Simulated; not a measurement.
# Graphene on SnSe2: bands of a van der Waals stack

Wanted: the spectral function of graphene on SnSe2 in each sheet's zone. Spin–orbit coupling is left out of the bands unless a step names it.

Method: DFT, PBE, plane-wave PAW, default files, scalar-relativistic.

## 1. The starting structure

The cell holds 23 atoms: 14 C, 6 Se and 3 Sn. Its edges and angles: a = 6.549 Å, b = 6.549 Å, c = 20.406 Å, α = 90.0°, β = 90.0°, γ = 120.0°. It derives from C and SnSe2. How the cell was made: stack; lower: SnSe2; upper: graphene; cells lower: 3; cells upper: 7; strain percent: 0.79. Regions: upper, 14 atoms (14 C); lower, 9 atoms (6 Se and 3 Sn). Vacuum lies along c.

## 2. Relaxing the atoms

Levels and vacuum steps follow bond lengths, so the atoms are relaxed first. A dipole correction cancels the field between unlike faces. A dispersion term is on, which sets the spacing of the sheets.

The input, input.yaml:

```yaml
crystal:
  lattice:
    - [6.5494054238, 0.0, 0.0]
    - [-3.2747027119, 5.6719514767, 0.0]
    - [0.0, 0.0, 20.4057280065]
  atoms:
    - { symbol: C, position: [0.190474286, 0.238092857, 0.656959066] }
    - { symbol: C, position: [0.333331429, 0.666664286, 0.656959066] }
    - { symbol: C, position: [0.476188571, 0.095235714, 0.656959066] }
    - { symbol: C, position: [0.619045714, 0.523807143, 0.656959066] }
    - { symbol: C, position: [0.761902857, 0.952378571, 0.656959066] }
    - { symbol: C, position: [0.90476, 0.38095, 0.656959066] }
    - { symbol: C, position: [0.047617143, 0.809521429, 0.656959066] }
    - { symbol: C, position: [0.238097143, 0.047621429, 0.656959066] }
    - { symbol: C, position: [0.380954286, 0.476192857, 0.656959066] }
    - { symbol: C, position: [0.523811429, 0.904764286, 0.656959066] }
    - { symbol: C, position: [0.666668571, 0.333335714, 0.656959066] }
    - { symbol: C, position: [0.809525714, 0.761907143, 0.656959066] }
    - { symbol: C, position: [0.952382857, 0.190478571, 0.656959066] }
    - { symbol: C, position: [0.09524, 0.61905, 0.656959066] }
    - { symbol: Se, position: [0.333333333, 0.333333334, 0.492789476] }
    - { symbol: Se, position: [0.666666667, 0.0, 0.492789476] }
    - { symbol: Se, position: [0.0, 0.666666667, 0.492789476] }
    - { symbol: Sn, position: [0.0, 0.0, 0.417915205] }
    - { symbol: Sn, position: [0.333333333, 0.666666667, 0.417915205] }
    - { symbol: Sn, position: [0.666666667, 0.333333333, 0.417915205] }
    - { symbol: Se, position: [0.333333333, 1.0, 0.343040934] }
    - { symbol: Se, position: [0.666666667, 0.666666666, 0.343040934] }
    - { symbol: Se, position: [1.0, 0.333333333, 0.343040934] }
kpoints:
  mp_grid: { grid: [3, 3, 1] }
scf:
  occupations: { method: fermi_dirac, width: 0.05 }
  n_extra_bands: 17
hamiltonian:
  xc: pbe
  pseudopotentials: { kind: paw }
  dispersion: d3bj
output:
  forces: true
  write_potential: true
  volumetric_format: []
efield:
  axis: 3
  dipole_correction: true
relax:
  f_tol: 0.03
  max_steps: 45
```

On the command line:

```console
$ dft run input.yaml --threads 4 --pin off --max-ram 14336MiB --backend cpu --events-out ev --progress --plain --runs-dir out
```

Numbers of over 12 decimals in the logs are rounded to 6 here.

The program printed:

```text
Warning: the atoms were moved onto the symmetric positions of the space group found under crystal.symmetry.tolerance 1.0e-5 (fractional; no operation is sought that the atoms, as they stand in a round, miss by more than twice it, and no atom is moved by as much as it), and the run uses the moved positions. Before a round's move an operation carried an atom to 2.48e-5 Å from where it should land, the largest such dist [...]
scf.n_extra_bands = 17 over 97 filled bands (N_el = 194.0): the run solves 114 bands
Engine: dft, aarch64-unknown-linux-gnu
Pseudopotentials: kind: paw
Pseudopotential: C, paw, valence charge 4, recommended cutoff 420 eV (normal), C.paw
Pseudopotential: Se, paw, valence charge 16, recommended cutoff 420 eV (normal), Se.paw
Pseudopotential: Sn, paw, valence charge 14, recommended cutoff 420 eV (normal), Sn.paw
Functional definition: PBE
  parameter kappa = 0.804
  parameter beta = 0.066725
  exchange = pbe_x(kappa = kappa, mu = beta*pi^2/3)
  correlation = pbe_c(beta = beta)
Crystal: 23 atoms, lattice volume = 758.030 Å³
Basis set: ecut = 420 eV, 14685 PW (Γ), exchange–correlation on 90×90×288 points (8 copies of the dense FFT grid, shifted against one another)
Bands: 114, of which v1, the nominal top of the filled ones, is band 97 counted from 1 (96 counted from 0)
Symmetry: 3 space group operations
Space group: P3 (ITA 143), of the structure as read, at distance tolerance 9.1e-5 Å
k-points: 3 of 9 (time reversal used)
Non-local potential: C, projectors of the file, l = 0: 2, l = 1: 2, l = 2: 1
Non-local potential: Se, projectors of the file, l = 0: 2, l = 1: 2, l = 2: 3, l = 3: 1
Non-local potential: Sn, projectors of the file, l = 0: 2, l = 1: 2, l = 2: 2, l = 3: 2
PAW form: soft (Blöchl's): semilocal exchange-correlation on the pseudo side does not see the compensation charge
PAW one-centre angular grid: C, 110 points (default); XC on 64 Gauss nodes
PAW one-centre angular grid: Se, 590 points (default); XC on 64 Gauss nodes
PAW one-centre angular grid: Sn, 590 points (default); XC on 64 Gauss nodes
Initial density: superposition of atomic densities (neutral atoms: chi_scale 0, normalization atom), corrected by the library's trained network
Initial wavefunctions: pseudopotential atomic-orbital guess
Functional: x = pbe(κ = 0.804, μ = 0.219515), c = pbe(β = 0.066725)
SCF iter   1: F=—  HF=-54407.029605 eV  |F-HF|=—  |Δ(HF+E_count)|=         —  Δρ=2.28e-3  dr2=1.23e-1  ethr=1.77e-3  p=0.164 e·Å  D=3.92e-2 V/Å  ΔV_dip=-0.80 eV  dr2_dipole=2.71e-3  V_vac-E_F(+/−)=4.33/5.13 eV  ⟨swp⟩=8.3  Hψ=1396  notcnv=0  defer=9
efield: sawtooth ramp at fractional position 0.9500 (placed from the atoms, in the widest stretch of the axis that holds none; the zero of the levels goes with the place), width 0.1000; the density the first Hamiltonian is built on has a dipole p = 0.164 e·Å; the dipole correction subtracts the counter field D = 3.92e-2 V/Å, which shifts the + side's vacuum level by -0.80 eV against the − side's; the planar-averaged density in the ramp window peaks in size at 1.3e-4 e/Å³
preconditioner: auto → LDOS  [metal: Δε(μ)=0.000 eV  Ē_g=14.283 eV  σ=0.050 eV  W_gap=0.00  n_scr=134 (ndim 8)  ℏωp=15.6 eV  f_vac=0.528  D(μ)=4.44/eV (n_scr^D=6)  β→1.0]
SCF iter   2: F=—  HF=-54407.102797 eV  |F-HF|=—  |Δ(HF+E_count)|=   7.32e-2  Δρ=3.24e-3  dr2=7.61e-1  ethr=6.36e-5  p=0.216 e·Å  D=5.17e-2 V/Å  ΔV_dip=-1.05 eV  dr2_dipole=2.06e-1  V_vac-E_F(+/−)=4.33/5.39 eV  ⟨swp⟩=3.7  Hψ=655  notcnv=0  defer=28
SCF iter   3: F=—  HF=-54407.039031 eV  |F-HF|=—  |Δ(HF+E_count)|=   6.38e-2  Δρ=1.97e-3  dr2=3.20e-1  ethr=6.36e-5  p=0.037 e·Å  D=8.85e-3 V/Å  ΔV_dip=-0.18 eV  dr2_dipole=1.24e-1  V_vac-E_F(+/−)=4.33/4.51 eV  ⟨swp⟩=3.7  Hψ=596  notcnv=0  defer=28
SCF iter   4: F=—  HF=-54407.005459 eV  |F-HF|=—  |Δ(HF+E_count)|=   3.36e-2  Δρ=7.31e-4  dr2=3.39e-2  ethr=6.36e-5  p=0.089 e·Å  D=2.13e-2 V/Å  ΔV_dip=-0.43 eV  dr2_dipole=5.04e-3  V_vac-E_F(+/−)=4.31/4.74 eV  ⟨swp⟩=2.3  Hψ=434  notcnv=0  defer=21
SCF iter   5: F=—  HF=-54407.000624 eV  |F-HF|=—  |Δ(HF+E_count)|=   4.83e-3  Δρ=1.59e-4  dr2=9.34e-4  ethr=1.75e-5  p=0.105 e·Å  D=2.50e-2 V/Å  ΔV_dip=-0.51 eV  dr2_dipole=2.37e-6  V_vac-E_F(+/−)=4.31/4.82 eV  ⟨swp⟩=2.0  Hψ=390  notcnv=0  defer=21
SCF iter   6: F=—  HF=-54407.000461 eV  |F-HF|=—  |Δ(HF+E_count)|=   1.63e-4  Δρ=6.26e-5  dr2=8.34e-5  ethr=4.82e-7  p=0.103 e·Å  D=2.45e-2 V/Å  ΔV_dip=-0.50 eV  dr2_dipole=1.24e-5  V_vac-E_F(+/−)=4.31/4.81 eV  ⟨swp⟩=2.3  Hψ=479  notcnv=0  defer=21
SCF iter   7: F=-54407.000463 eV  HF=-54407.000460 eV  |F-HF|=3.56e-6  |Δ(HF+E_count)|=   1.57e-6  Δρ=2.25e-5  dr2=6.40e-6  ethr=1.16e-8  p=0.104 e·Å  D=2.49e-2 V/Å  ΔV_dip=-0.51 eV  dr2_dipole=1.92e-7  V_vac-E_F(+/−)=4.31/4.82 eV  ⟨swp⟩=13.7  Hψ=3577  notcnv=0
SCF 1 converged in 7 iterations: F = -54407.000463 eV  dr2 = 6.40e-6
  greatest PAW one-centre occupation: 1.000 electrons in one spin orbital (limit 2), on the Se atom at site 16 (counted from 0), in its partial waves of l = 2
relax step   1: F+E_penalty+E_count = -54407.00046327 eV  Δ(F+E_penalty+E_count) = +0.000e0 eV  max|allowed force component| = 9.055e-1 eV/Å  Δτ_max = 0.0000 Å  (7 SCF iters, dr2 threshold 2.25e-5 eV, accepted)
Initial density: handed on by an earlier stage of this run
Initial wavefunctions: those handed on with the density
iter 1 solved again at ethr=4.61e-4 eV; its pass at ethr=3.10e-3 eV (dr2=8.95e-1 eV) is discarded
SCF iter   1: F=—  HF=-54407.010009 eV  |F-HF|=—  |Δ(HF+E_count)|=         —  Δρ=5.32e-3  dr2=8.99e-1  ethr=4.61e-4  p=0.104 e·Å  D=2.49e-2 V/Å  ΔV_dip=-0.51 eV  dr2_dipole=3.64e-1  V_vac-E_F(+/−)=4.45/4.96 eV  ⟨swp⟩=1.3  Hψ=1194  notcnv=0  defer=13
efield: sawtooth ramp at fractional position 0.9500 (handed on by an earlier solve), width 0.1000; the density the first Hamiltonian is built on has a dipole p = 0.104 e·Å; the dipole correction subtracts the counter field D = 2.49e-2 V/Å, which shifts the + side's vacuum level by -0.51 eV against the − side's; the planar-averaged density in the ramp window peaks in size at 4.3e-6 e/Å³
preconditioner: auto → LDOS  [insulator: Δε(μ)=0.891 eV  Ē_g=13.863 eV  σ=0.050 eV  W_gap=0.77  n_scr=134 (ndim 8)  ℏωp=15.6 eV  f_vac=0.516  D(μ)=7.14/eV (n_scr^D=38)  ε∞_Penn≈2.3  β→1.0]
SCF iter   2: F=—  HF=-54406.916109 eV  |F-HF|=—  |Δ(HF+E_count)|=   9.39e-2  Δρ=1.55e-3  dr2=1.86e-2  ethr=4.61e-4  p=0.142 e·Å  D=3.38e-2 V/Å  ΔV_dip=-0.69 eV  dr2_dipole=5.36e-4  V_vac-E_F(+/−)=4.35/5.04 eV  ⟨swp⟩=2.3  Hψ=620  notcnv=0  defer=18
[...]
preconditioner: auto → LDOS  [insulator: Δε(μ)=1.063 eV  Ē_g=14.082 eV  σ=0.050 eV  W_gap=0.53  n_scr=134 (ndim 8)  ℏωp=15.6 eV  f_vac=0.517  D(μ)=5.01/eV (n_scr^D=6)  ε∞_Penn≈2.2  β→1.0]
SCF iter   2: F=—  HF=-54407.299651 eV  |F-HF|=—  |Δ(HF+E_count)|=   7.93e-2  Δρ=3.95e-3  dr2=2.72e-1  ethr=2.53e-4  p=0.108 e·Å  D=2.58e-2 V/Å  ΔV_dip=-0.53 eV  dr2_dipole=7.35e-6  V_vac-E_F(+/−)=4.43/4.96 eV  ⟨swp⟩=3.0  Hψ=608  notcnv=0  defer=24
SCF iter   3: F=—  HF=-54407.244534 eV  |F-HF|=—  |Δ(HF+E_count)|=   5.51e-2  Δρ=6.75e-4  dr2=1.55e-2  ethr=1.40e-4  p=0.101 e·Å  D=2.42e-2 V/Å  ΔV_dip=-0.49 eV  dr2_dipole=5.36e-3  V_vac-E_F(+/−)=4.31/4.81 eV  ⟨swp⟩=3.0  Hψ=462  notcnv=0  defer=24
SCF iter   4: F=—  HF=-54407.243099 eV  |F-HF|=—  |Δ(HF+E_count)|=   1.44e-3  Δρ=2.59e-4  dr2=1.54e-3  ethr=8.00e-6  p=0.120 e·Å  D=2.85e-2 V/Å  ΔV_dip=-0.58 eV  dr2_dipole=2.61e-4  V_vac-E_F(+/−)=4.31/4.89 eV  ⟨swp⟩=2.0  Hψ=394  notcnv=0  defer=24
SCF iter   5: F=—  HF=-54407.242939 eV  |F-HF|=—  |Δ(HF+E_count)|=   1.60e-4  Δρ=6.75e-5  dr2=7.12e-5  ethr=7.93e-7  p=0.116 e·Å  D=2.77e-2 V/Å  ΔV_dip=-0.57 eV  dr2_dipole=1.63e-6  V_vac-E_F(+/−)=4.30/4.87 eV  ⟨swp⟩=2.0  Hψ=444  notcnv=0  defer=24
SCF iter   6: F=—  HF=-54407.242969 eV  |F-HF|=—  |Δ(HF+E_count)|=   3.05e-5  Δρ=1.86e-5  dr2=4.21e-6  ethr=3.67e-8  p=0.116 e·Å  D=2.78e-2 V/Å  ΔV_dip=-0.57 eV  dr2_dipole=3.25e-7  V_vac-E_F(+/−)=4.30/4.87 eV  ⟨swp⟩=2.0  Hψ=491  notcnv=0  defer=24
SCF iter   7: F=—  HF=-54407.242972 eV  |F-HF|=—  |Δ(HF+E_count)|=   2.95e-6  Δρ=6.53e-6  dr2=5.22e-7  ethr=2.17e-9  p=0.117 e·Å  D=2.78e-2 V/Å  ΔV_dip=-0.57 eV  dr2_dipole=1.17e-7  V_vac-E_F(+/−)=4.30/4.87 eV  ⟨swp⟩=2.0  Hψ=519  notcnv=0  defer=24
SCF iter   8: F=-54407.242973 eV  HF=-54407.242973 eV  |F-HF|=1.49e-7  |Δ(HF+E_count)|=   6.57e-7  Δρ=2.41e-6  dr2=7.43e-8  ethr=5.15e-11  p=0.117 e·Å  D=2.78e-2 V/Å  ΔV_dip=-0.57 eV  dr2_dipole=1.74e-8  V_vac-E_F(+/−)=4.30/4.87 eV  ⟨swp⟩=10.0  Hψ=2470  notcnv=0
SCF 4 converged in 8 iterations: F = -54407.242973 eV  dr2 = 7.43e-8
  greatest PAW one-centre occupation: 1.000 electrons in one spin orbital (limit 2), on the Se atom at site 22 (counted from 0), in its partial waves of l = 2
relax step   4: F+E_penalty+E_count = -54407.24297306 eV  Δ(F+E_penalty+E_count) = -2.071e-2 eV  max|allowed force component| = 2.932e-2 eV/Å  Δτ_max = 0.0952 Å  (8 SCF iters, accepted)
NSCF: frozen V_eff on 3 k-points
the band table was solved once a step of the walk had ended and its energy, with any forces and stress, was formed, with the checks that follow a solve (1819 applications of the Hamiltonian). They found nothing against the state; the energy, forces and stress were not computed again (output.eigenvalues in the input reference)
WARN: The output density's exchange-correlation potential varies sharply where the density is thin. Do not read a vacuum level from v_tot or v_xc, or from such a field of the output density. On a cell that repeats whose density bears no net charge and no dipole along the vacuum's axis use v_es (v_loc + v_h of the components); under efield.dipole_correction with no amplitude use v_es + v_field, which holds any externa [...]
SCF converged after 8 iterations
Free energy (F): -54407.242973 eV
Harris-Foulkes:  -54407.242973 eV  (|F-HF|=1.49e-7)
Internal energy: -54407.203484 eV  (E = F + TS)
E sigma→0 (E₀):  -54407.223229 eV
Entropy (-TS):   -0.039489 eV (-1.717 meV/atom)
Fermi energy:    1.483395 eV
Dipole field:    D = 0.027925 V/Å  (p = 0.116983 e·Å, saw-weighted, corrected)
Work function:   Φ+ = 4.3001 eV   Φ− = 4.8699 eV
Levels:          The Fermi level and band energies are counted from a zero that moves with the ramp; work functions are not
--- Per-component energies (eV) ---
  E_band       = -4043.852512
  E_kinetic    = 2541.364106
  E_local      = -119572.258712  (includes V_loc(G=0)·N_el)
  E_nonlocal   = -3286.413631
  E_hartree    = 58922.056745
  E_xc         = -2439.351652
  E_vxc        = -1703.079660  (∫ρ·V_xc dr)
  E_paw        = -25281.597035  (= ΣΔE_a)
  E_vpaw       = 130.700112  (= ΣTr[D̂ρ^β])
  E_aug_tail   = -0.003685  (compensation charges beyond the density's cutoff)
  E_efield     = 0.001633  (sawtooth field / dipole correction)
  E_vefield    = 1.755506  (∫n·V_field dr)
  E_ewald      = 34713.279236
  E_disp       = -4.280491  (pairwise vdW)
  E_smearing   = -0.039489  (= −TS)
  E_closure    = -0.000000  (closes the sum)
  Σ components = -54407.242973   (vs F -54407.242973, Δ=0.00e0)
--- Forces (eV/Å), atoms counted from 1 ---
  atom   1  C      0.00342938     0.00338050    -0.00757114
  atom   2  C     -0.00000000    -0.00000000     0.00257188
  atom   3  C      0.00299714     0.00237400     0.00843062
  atom   4  C      0.00055738    -0.00378260     0.00843062
  atom   5  C     -0.00464229     0.00127968    -0.00757114
  atom   6  C     -0.00355451     0.00140859     0.00843062
  atom   7  C      0.00121291    -0.00466018    -0.00757114
  atom   8  C      0.00023695     0.00209001     0.00237495
  atom   9  C      0.00237313    -0.00471159    -0.00718907
  atom  10  C      0.00289379     0.00441098    -0.00718907
  atom  11  C      0.00000000     0.00000000     0.01942751
  atom  12  C      0.00169153    -0.00125021     0.00237495
  atom  13  C     -0.00192848    -0.00083980     0.00237495
  atom  14  C     -0.00526692     0.00030061    -0.00718907
  atom  15  Se    -0.00405288     0.00266653     0.02469139
  atom  16  Se    -0.00028284    -0.00484316     0.02469139
  atom  17  Se     0.00433572     0.00217663     0.02469139
  atom  18  Sn    -0.00000000    -0.00000000    -0.02251428
  atom  19  Sn     0.00000000    -0.00000000    -0.02002136
  atom  20  Sn    -0.00000000    -0.00000000    -0.02933012
  atom  21  Se     0.00177727     0.00209295    -0.00416848
  atom  22  Se     0.00092391    -0.00258564    -0.00416848
  atom  23  Se    -0.00270119     0.00049269    -0.00416848
  max |Σ_I F_I| component: 1.62e-4 eV/Å
--- Band table (eV) ---
  k-point 0: bands = [... 93 lower, 0.0352, 0.0352, 0.4255, 0.4255, 2.1744, 2.1941, 2.1949, 3.6764, ... 13 higher]
  k-point 1: bands = [... 93 lower, -0.1309, -0.0737, -0.0430, 0.0109, 1.6744, 2.4546, 2.8032, 2.9927, ... 13 higher]
  k-point 2: bands = [... 93 lower, 0.2163, 0.2165, 0.2220, 1.4910, 1.4914, 1.7485, 1.7545, 1.7586, ... 13 higher]
--- Relaxed structure (4 steps of the walk, 3 accepted, 0 SCFs on fresh bases) ---
  F+E_penalty+E_count = -54407.24297306 eV   max|allowed force component| = 2.932e-2 eV/Å
  atoms:
    - { symbol: C, position: [0.190447, 0.238077, 0.660552] }
    - { symbol: C, position: [0.333333, 0.666667, 0.660569] }
    - { symbol: C, position: [0.476144, 0.095189, 0.660060] }
    - { symbol: C, position: [0.619044, 0.523856, 0.660060] }
    - { symbol: C, position: [0.761923, 0.952370, 0.660552] }
    - { symbol: C, position: [0.904811, 0.380956, 0.660060] }
    - { symbol: C, position: [0.047630, 0.809553, 0.660552] }
    - { symbol: C, position: [0.238065, 0.047600, 0.660405] }
    - { symbol: C, position: [0.380948, 0.476222, 0.660490] }
    - { symbol: C, position: [0.523778, 0.904726, 0.660490] }
    - { symbol: C, position: [0.666667, 0.333333, 0.659719] }
    - { symbol: C, position: [0.809535, 0.761935, 0.660405] }
    - { symbol: C, position: [0.952400, 0.190465, 0.660405] }
    - { symbol: C, position: [0.095274, 0.619052, 0.660490] }
    - { symbol: Se, position: [0.333759, 0.332989, 0.491674] }
    - { symbol: Se, position: [0.667011, 0.000769667, 0.491674] }
    - { symbol: Se, position: [-0.000769667, 0.666241, 0.491674] }
    - { symbol: Sn, position: [0, 0, 0.412712] }
    - { symbol: Sn, position: [0.333333, 0.666667, 0.412815] }
    - { symbol: Sn, position: [0.666667, 0.333333, 0.412424] }
    - { symbol: Se, position: [0.332852, 0.999458, 0.333627] }
    - { symbol: Se, position: [0.666606, 0.667148, 0.333627] }
    - { symbol: Se, position: [1.000542, 0.333394, 0.333627] }
```

Wall time 30 s (4 threads of Arm Neoverse V1, shared host); peak memory 1.6 GiB; 1.9 min of CPU time.

Step by step:

| step | energy less that of the first step (eV) | largest force component (eV/Å) |
| --- | --- | --- |
| 1 | 0.0000 | 0.9055 |
| 2 | 0.0862 | 1.0113 |
| 3 | -0.2218 | 0.0781 |
| 4 | -0.2425 | 0.0293 |

Relaxation step 2 was tried and not accepted.

Forces are held to the 3 operations that the run works with; a distortion that breaks them can't arise in this run.

The atoms that moved most (Å):

```csv
atom,dx,dy,dz,length
Se22,-0.002,0.003,-0.192,0.192
Se21,-0.001,-0.003,-0.192,0.192
Se23,0.003,0.000,-0.192,0.192
Sn20,0.000,0.000,-0.112,0.112
Sn18,0.000,0.000,-0.106,0.106
Sn19,0.000,0.000,-0.104,0.104
C2,0.000,0.000,0.074,0.074
C7,0.000,0.000,0.073,0.073
```

Numbers from this step:

```yaml
free_energy: -54407.2430 eV
energy_at_zero_smearing: -54407.2232 eV
smearing_term_ts: 0.03949 eV
fermi_energy: 1.483 eV
symmetry_operations: 3
work_function_upper_face: 4.301 eV
work_function_lower_face: 4.869 eV
```

The relaxation ends 11 meV an atom lower, with a largest force component of 0.029 eV/Å.

(Part 1 of 4 ends here.)

[Logs are printed without paths, hosts, clocks, repeated set-up lines and the standing remarks that a program may print on its own settings, such as how far it seeks lower states.]

[Hosts, paths, dates, database ids (printed as entryN), source tags and the programs' standing remarks are cut or masked in the printed files.]

[Maps of the electrostatic potential energy from the program leave out the sawtooth potential of an applied field or a dipole correction, so their vacuum need not be flat; work functions include it.]
